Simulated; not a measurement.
# Au(110): dipole of the cell against applied field, fitted and tested on a withheld row

System: Au(110), 6 Au in the cell. Cell as run: a = 4.080, b = 2.885, c = 25.212 Å, angles 90.0, 90.0, 90.0°, 6 atoms. From the study “How Au(110) screens a field”.

Method: plane-wave DFT, PBE, built-in PAW; screening of a field by a metal slab. The program's warnings: xc potential rough in thin density. The atoms are held at bulk positions with the tabulated experimental lattice constant.

The table, with one value held back:

```tsv
applied field (V/Å)	dipole of the cell (e·Å)
-0.2	-0.1285
-0.1	-0.0642
-0.05	?
0	0.0000
0.05	0.0321
0.1	0.0642
0.2	0.1285
0.4	0.2571
```

**Question.** Fit the rows given and predict the dipole of the cell at applied field = -0.05 V/Å.

**Law.** In a weak field the induced dipole is proportional to the field, so the points should lie on a straight line whose intercept is the permanent dipole. In symbols, p = c0 + c1 F, with dipole of the cell in e·Å.

**Fit.** Least squares on 7 rows: the means are 0.0642857 for F and 0.0413143 for the value; the sums about the means are Sxx = 0.233571 and Sxy = 0.150094. So c1 = Sxy/Sxx = 0.642602 and c0 = 0.0413143 − c1 × 0.0642857 = 4.1284e-6.

```tsv
applied field (V/Å)	computed	fit	computed − fit
-0.2	-0.1285	-0.12852	0.00002
-0.1	-0.0642	-0.06426	0.00006
0	0.0000	0.00000	0.00000
0.05	0.0321	0.03213	-0.00003
0.1	0.0642	0.06426	-0.00006
0.2	0.1285	0.12852	-0.00002
0.4	0.2571	0.25704	0.00006
```

The slope, 0.643 e Å²/V, is the response of the cell; times 14.40 eV Å it is a polarisability volume α of 9.25 Å³. Over the cell's area of 11.77 Å², 4πα/A = 9.88 Å, which in a slab model is d (1 − 1/ε).

**Prediction.** At applied field = -0.05 V/Å the law predicts -0.03213 e·Å. The computed value is -0.0321 e·Å, within one unit of its last digit of the prediction. The row lies between fitted rows, so this is an interpolation. The miss is of the size of the rounding of the printed values.

Wall times in the study that this comes from, which may hold more runs than are used here (SCF, PBE, Au, 6 atoms, k-mesh 12×18×1, cutoff 420 eV): 8 runs, 29 to 32 s each, on 4 threads of Intel Xeon Platinum 8488C (Sapphire Rapids), shared host.

[Logs are printed without paths, hosts, clocks, repeated set-up lines and the standing remarks that a program may print on its own settings, such as how far it seeks lower states.]

[Hosts, paths, dates, database ids (printed as entryN), source tags and the programs' standing remarks are cut or masked in the printed files.]

[Maps of the electrostatic potential energy from the program leave out the sawtooth potential of an applied field or a dipole correction, so their vacuum need not be flat; planar profiles and work functions include it.]
